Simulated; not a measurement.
# ZrS2 (2H monolayer): band gap by G0W0 on HSE06, part 2 of 2

How far does one-shot GW move the HSE06 gap of ZrS2 (2H monolayer)?

HSE06, then G0W0 on it, plane waves, PAW. Known limits of the many-body steps: not at the basis limit; coarse mesh for a sheet; no spin-orbit coupling.

So far. Step 2 (HSE06 levels on the mesh and at the corners of the zone): The gap is indirect, with the least direct gap 0.29 eV higher.

In doubt: masses and optical values from hybrid runs of this build are listed as unsure, which bears on the screening that GW takes from such a start.

### 3. G0W0 on the 6×6×1 mesh

G0W0 replaces the xc potential by the self-energy, built once from these orbitals. Only a window of levels is corrected, while the sums run over the empty bands that the input names. This step takes PAW set soft_1 files.

This step: G0W0 on HSE06, plane waves, PAW; PAW set soft_1.

Contents of input.yaml:

```yaml
crystal:
  lattice:
    - [3.5252198876, 0.0, 0.0]
    - [-1.7626099438, 3.0529299766, 0.0]
    - [0.0, 0.0, 29.5]
  atoms:
    - { symbol: Zr, position: [0.3333333333, 0.6666666667, 0.5] }
    - { symbol: S, position: [0.6666666667, 0.3333333333, 0.5531178447] }
    - { symbol: S, position: [0.6666666667, 0.3333333333, 0.4468821553] }
  periodic: [true, true, false]
kpoints:
  mp_grid: { grid: [6, 6, 1] }
hamiltonian:
  xc: hse06
  pseudopotentials: { kind: paw, paw: { folder: soft_1 } }
scf:
  occupations: { method: fixed }
gw:
  n_empty_bands: 286
  ecut_chi: 54.0
  qp_bands: [v2, c2]
  qp_kpoints: band_edges
  screening: { model: contour_deformation }
```

Launch:

```
$ dft run input.yaml --threads 4 --pin off --max-ram 17510MiB --backend cpu --events-out ev --progress --plain --runs-dir out
```

Numbers of over 12 decimals in the logs are rounded to 6 here.

What it wrote:

```text
[...]
Crystal: 3 atoms, lattice volume = 317.486 Å³
Basis set: ecut = 420 eV, 6153 PW (Γ)
Bands: 16, of which v1, the nominal top of the filled ones, is band 12 counted from 1 (11 counted from 0)
Symmetry: 12 space group operations
[...]
k-points: 7 of 36 (time reversal used)
[...]
SCF iter   7: F=-5992.080377 eV  HF=-5992.080379 eV  |F-HF|=2.26e-6  |Δ(HF+E_count)|=   2.14e-5  Δρ=3.59e-5  dr2=3.85e-6  ethr=1.42e-6  ⟨swp⟩=4.0  Hψ=309  notcnv=0
SCF 1 stopped early in 7 iterations: F = -5992.080377 eV  dr2 = 3.85e-6
[...]
Frozen-core exchange: fock
SCF iter   1: F=—  HF=-5995.718245 eV  |F-HF|=—  |Δ(HF+E_count)|=         —  Δρ=3.97e-3  dr2=1.62e-1  ethr=1.60e-7  ⟨swp⟩=10.7  Hψ=766  notcnv=0
[...]
SCF iter   6: F=-5995.690563 eV  HF=-5995.690568 eV  |F-HF|=4.48e-6  |Δ(HF+E_count)|=   2.19e-5  Δρ=2.09e-5  dr2=5.68e-6  ethr=3.53e-8  ⟨swp⟩=4.1  Hψ=351  notcnv=0
SCF 2 stopped early in 6 iterations: F = -5995.690563 eV  dr2 = 5.68e-6
[...]
hybrid outer 1: dexx = +1.208e-2 eV, tail = 2.03e-5 eV
[...]
Frozen-core exchange: fock
SCF iter   1: F=—  HF=-5995.690495 eV  |F-HF|=—  |Δ(HF+E_count)|=         —  Δρ=1.58e-5  dr2=1.78e-6  ethr=4.22e-7  ⟨swp⟩=2.1  Hψ=254  notcnv=0
[...]
SCF iter   4: F=-5995.690495 eV  HF=-5995.690495 eV  |F-HF|=3.28e-8  |Δ(HF+E_count)|=   5.23e-8  Δρ=1.79e-6  dr2=3.61e-8  ethr=9.44e-10  ⟨swp⟩=2.3  Hψ=254  notcnv=0
SCF 3 converged in 4 iterations: F = -5995.690495 eV  dr2 = 3.61e-8
[...]
NSCF: frozen V_eff on 7 k-points
Exchange-term sweep: 0 of 7 (spin, k) points
Exchange-term sweep: 1 of 7 (spin, k) points
Exchange-term sweep: 2 of 7 (spin, k) points
Exchange-term sweep: 3 of 7 (spin, k) points
Exchange-term sweep: 4 of 7 (spin, k) points
Exchange-term sweep: 5 of 7 (spin, k) points
Exchange-term sweep: 6 of 7 (spin, k) points
Exchange-term sweep: 7 of 7 (spin, k) points
G₀W₀ screening: q 1/7
[... further progress lines ...]
[...]
Free energy (F): -5995.690495 eV
Frozen-core exchange: fock
[...]
Internal energy: -5995.690495 eV  (E = F + TS)
E sigma→0 (E₀):  -5995.690495 eV
Fermi energy:    -7.614097 eV
[...]
--- Band table (eV; the first three rows and the last of 7) ---
  k-point 0: bands = [... 8 lower, -9.1892, -8.1333, -8.1333, -7.9172, -4.0516, -2.7241]
  k-point 1: bands = [... 8 lower, -9.1328, -8.9172, -8.6000, -7.6285, -4.7215, -2.6703]
  k-point 2: bands = [... 8 lower, -10.2697, -9.3120, -8.4046, -7.8766, -5.6878, -2.4968]
  k-point 6: bands = [... 8 lower, -10.3360, -10.1619, -9.1567, -8.2309, -5.0064, -3.2271]
  the weakly bound empty levels are not read free of the cell's end (exact_exchange)
  guard bands above this table: 2 of the run's 16 bands. The solve was not asked for them (output.publish_guard_bands: true or output.eigenvalues: true publishes all)
--- G₀W₀: contour deformation, 6 samples at zero and on the imaginary axis and 3 off it, 36 q-points, 286 empty bands' worth ---
  eigenvalues of the whole cell's RPA ε∞ on this k-mesh (on a slab, of 1 + 4πα/V) = 1.1588, 2.1483, 2.1483; static W/v taken at q = 0 is 0.632439
  gw.qp_kpoints: band_edges: 7 of 7 stored k-points solved, in 1 pass; an edge of the gap read off the rows below is read off those points alone
  `?` marks the rows in doubt; gw_qp.tsv's column doubts and the gw_qp event give each row's grounds
    ik  band        ε_KS         Σx   Σc(E_QP)       V_xc       Z   E_QP_lin       E_QP  E_QP is
     0    11     -8.1333   -18.3092     1.7130   -16.5675  0.7659    -8.1620    -8.1620  root
     0    12     -7.9172   -17.1364     2.0652   -14.8427  0.7629    -8.1470    -8.1457  root
     0    13     -4.0516    -9.2466    -4.2332   -14.1393  0.7612    -3.3780    -3.3921  root
     0    14     -2.7241   -11.3058    -3.6642   -15.8979  0.7811    -1.7775    -1.7961  root
     1    11     -8.6000   -18.2464     1.8607   -16.3468  0.7588    -8.6389    -8.6388  root
     1    12     -7.6285   -17.6495     1.9782   -15.4945  0.7664    -7.8060    -7.8054  root
     1    13     -4.7215    -9.5909    -4.0546   -14.3463  0.7672    -4.0076    -4.0207  root
     1    14     -2.6703   -10.7164    -3.7337   -15.3353  0.7875    -1.7677    -1.7852  root
     2    11     -8.4046   -18.1771     1.8995   -16.1766  0.7624    -8.5058    -8.5055  root
     2    12     -7.8766   -17.8468     2.0595   -15.6308  0.7598    -8.0336    -8.0331  root
     2    13     -5.6878    -8.9414    -3.7494   -13.3538  0.7817    -5.0159    -5.0249  root
     2    14     -2.4968   -10.8043    -4.6721   -16.2968  0.7834    -1.6815    -1.6764  root
     3    11     -8.1784   -18.2689     1.9622   -16.2037  0.7651    -8.2817    -8.2814  root
     3    12     -7.9906   -18.0364     2.0998   -15.8027  0.7566    -8.1249    -8.1245  root
     3    13     -5.7200    -8.9164    -3.4988   -13.0464  0.7833    -5.0811    -5.0889  root
     3    14     -2.1851   -11.2284    -5.0759   -17.1271  0.8369    -1.2612    -1.3623  root ?
     4    11     -8.7682   -17.9650     1.9731   -15.8724  0.7567    -8.8881    -8.8878  root
     4    12     -7.6141   -18.0134     2.0059   -15.8608  0.7647    -7.7613    -7.7609  root
     4    13     -5.4745    -9.3420    -3.9051   -13.9513  0.7775    -4.7594    -4.7703  root
     4    14     -2.7063    -9.7960    -4.2736   -14.8293  0.7519    -1.9904    -1.9466  root
     5    11     -9.0106   -17.6553     2.1196   -15.3842  0.7495    -9.1630    -9.1622  root
     5    12     -7.9595   -18.1498     2.0944   -15.9279  0.7574    -8.0874    -8.0871  root
     5    13     -5.5463    -9.3004    -3.8152   -13.8060  0.7796    -4.8458    -4.8561  root
     5    14     -2.4115   -10.2581    -4.9672   -15.9563  0.8887    -1.5908    -1.6804  root
     6    11     -9.1567   -17.8536     2.3723   -15.3265  0.7464    -9.3122    -9.3115  root
     6    12     -8.2309   -18.3266     2.1638   -16.0620  0.7507    -8.3320    -8.3317  root
     6    13     -5.0064    -9.6865    -4.0846   -14.4870  0.7706    -4.2777    -4.2906  root
     6    14     -3.2271    -9.4988    -4.9989   -15.1183  0.7294    -2.5794    -2.6065  root
```

It took 4.6 min on 4 threads of Arm Neoverse V1, shared host; peak memory 3.8 GiB.

This step gave:

* bands summed: 298
* plane waves in the screening matrix: 275
* q-points in the mesh: 36
* G0W0 gap on the mesh: 2.672 eV
* k of the valence top: 0.1667, 0.1667, 0
* k of the conduction bottom: 0, -0.5, 0
* starting gap on the mesh: 1.894 eV
* Z at the valence top: 0.7647
* Z at the conduction bottom: 0.7833
* least direct G0W0 gap on the computed points: 2.991 eV

The gap on the mesh goes from 1.89 eV to 2.67 eV, a correction of +0.78 eV. Between the two edge states, bare exchange in place of the xc potential would open the gap by 6.28 eV, and correlation takes back 5.50 eV. The start differs from the 1.80 eV found before because this mesh misses an edge.

Limits: finite bands, cutoff and mesh; coarse mesh for a sheet; no spin-orbit coupling. v1 is the top filled band, c1 the lowest empty one. The levels before and after the correction (eV, zero at the valence-band top of each column):

```
       conduction bottom  valence top
HSE06               1.89         0.00
 G0W0               2.67         0.00
```

```csv
,level,occupation,energy (eV)
HSE06,(0 -0.5 0) v2,2,-0.564
HSE06,(0 -0.5 0) v1,2,-0.377
HSE06,(0 -0.5 0) c1,0,1.894
HSE06,(0 -0.5 0) c2,0,5.429
HSE06,(0.167 0.167 0) v2,2,-1.154
HSE06,(0.167 0.167 0) v1,2,0.000
HSE06,(0.167 0.167 0) c1,0,2.140
HSE06,(0.167 0.167 0) c2,0,4.908
G0W0,(0 -0.5 0) v2,2,-0.521
G0W0,(0 -0.5 0) v1,2,-0.364
G0W0,(0 -0.5 0) c1,0,2.672
G0W0,(0 -0.5 0) c2,0,6.399
G0W0,(0.167 0.167 0) v2,2,-1.127
G0W0,(0.167 0.167 0) v1,2,0.000
G0W0,(0.167 0.167 0) c1,0,2.991
G0W0,(0.167 0.167 0) c2,0,5.814
```

How the two edges are built up, in eV (the quasiparticle level is the starting level plus Σx plus Σc less Vxc):

```csv
run,edge,start,Σx,Σc,Vxc,Z,QP
G0W0,valence top,-7.61,-18.01,2.01,-15.86,0.76,-7.76
G0W0,conduction bottom,-5.72,-8.92,-3.50,-13.05,0.78,-5.09
```

For a hybrid start, Vxc holds its share of exact exchange.

The mesh misses an edge: the HSE06 gap is 1.89 eV on it and 1.80 eV over the chosen points and its own mesh together. Taking the shift of +0.78 eV as rigid gives 2.58 eV for the zone.

### 4. Results

* HSE06 gap: 1.80 eV, indirect
* G0W0 gap on the mesh: 2.67 eV, from k = (0.167, 0.167, 0.000) to k = (0.000, -0.500, 0.000)
* G0W0 gap over the zone (rigid shift): 2.58 eV
* GW settings: 6×6×1 mesh, 286 empty bands, screening to 54 eV, PAW set soft_1 files
* known limits: not at the basis limit; coarse mesh for a sheet; no spin-orbit coupling

What this shows: G0W0 changes the gap by +0.78 eV, from 1.89 eV to 2.67 eV on the mesh: the valence edge shifts by −0.15 eV and the conduction edge by +0.63 eV on the run's own scale; in a sheet such absolute shifts are far from their band limit. Z is 0.76 and 0.78 at the edges, as usual for well-defined quasiparticles. The GW step took 4.6 min, about 4.7 times the 59 s of the HSE06 step. Bands and cutoff are finite, so the gap is not at the basis limit. The miss can reach some tenths of an eV and take either sign; the mesh is an error of its own. The mesh in the plane is coarse for a sheet; gap and any exciton binding can still move on denser ones. The many-body steps are scalar-relativistic: spin-orbit coupling is not in them.

[Paths, hosts, dates, memory and timing lines, banners, echoed tables and standing remarks are left out of the program output.]

[Logs are printed without paths, hosts, clocks, repeated set-up lines and the standing remarks that a program may print on its own settings, such as how far it seeks lower states.]

[Runs of the session that timed out or met a known fault of the program may be left out.]

[Cells called generated may have been cut or substituted from an entry of the Crystallography Open Database or the Materials Project.]

[Hosts, paths, dates, database ids (printed as entryN), source tags and the programs' standing remarks are cut or masked in the printed files.]
